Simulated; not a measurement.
Records of electronic-structure calculations.

## Relaxing random alloy of the zinc-blende AlAs-InAs line, x = 0.625 (64 atoms)

The cell holds 64 atoms: 12 Al, 32 As and 20 In. Cell: a = 12.015 Å, b = 12.017 Å, c = 12.015 Å, α = 90.0°, β = 90.0°, γ = 90.0°. It derives from AlAs (zinc-blende AlAs-InAs) and InAs, repeated 2×2×2. zinc-blende AlAs-InAs: 64 atoms, 20 of 32 Al sites given to In at random, cell and internal coordinates interpolated linearly between the end members (Vegard's rule), displaced by a Gaussian of 0.02 Å. Lattice constants are starting values near those of PBE; then relaxed.

```yaml
method: Kohn-Sham DFT, PBE, PAW (set soft_2), plane waves (and 3 further levels or steps)
program: unnamed code
settings_of_one_run: cutoff 420 eV, 1×1×1 k-mesh, Fermi-Dirac occupations, smearing width 0.025 eV, threads 4, repeats 1×1×1, PAW set soft 2
cost: 7 runs, 23 min in all on 4 threads of Arm Neoverse V2, shared host (the runs of this entry)
notes: One k-point samples the zone, so gaps and level spacings can miss the band edges. Between filled and empty levels lie 0.218 eV (at Γ alone); a semilocal functional tends to put such gaps too low. The host structure and its lattice constant were typed by rule, without a check against the phase diagram. Only the Γ point is sampled in the main run, in a cell whose shortest periodic width is 12 Å.
energy_change_in_the_relaxation: -44.5 meV/atom
r_m_s_displacement: 0.122 Å
largest_displacement: 0.224 Å
free_energy_per_atom: -4278.4265 eV/atom
density: 4.803 g/cm³
pressure: 0.00366 GPa
r_m_s_force_component: 0.00332 eV/Å
spacing_of_highest_filled_and_lowest_empty_level: 0.2176 eV
wall_time_of_the_7_dft_runs: 23 min
```

Relaxation lowers the energy by 44.5 meV/atom and moves atoms by 0.12 Å r.m.s.; the r.m.s. force component goes from 0.48 to 0.0033 eV/Å. Displacements are taken in the final cell, so they leave out its strain. By the final cutoffs no bond was broken or made. The cell shrank by 0.5 % in volume.

[Logs are printed without paths, hosts, clocks, repeated set-up lines and the standing remarks that a program may print on its own settings, such as how far it seeks lower states.]

[Hosts, paths, dates, database ids (printed as entryN), source tags and the programs' standing remarks are cut or masked in the printed files.]
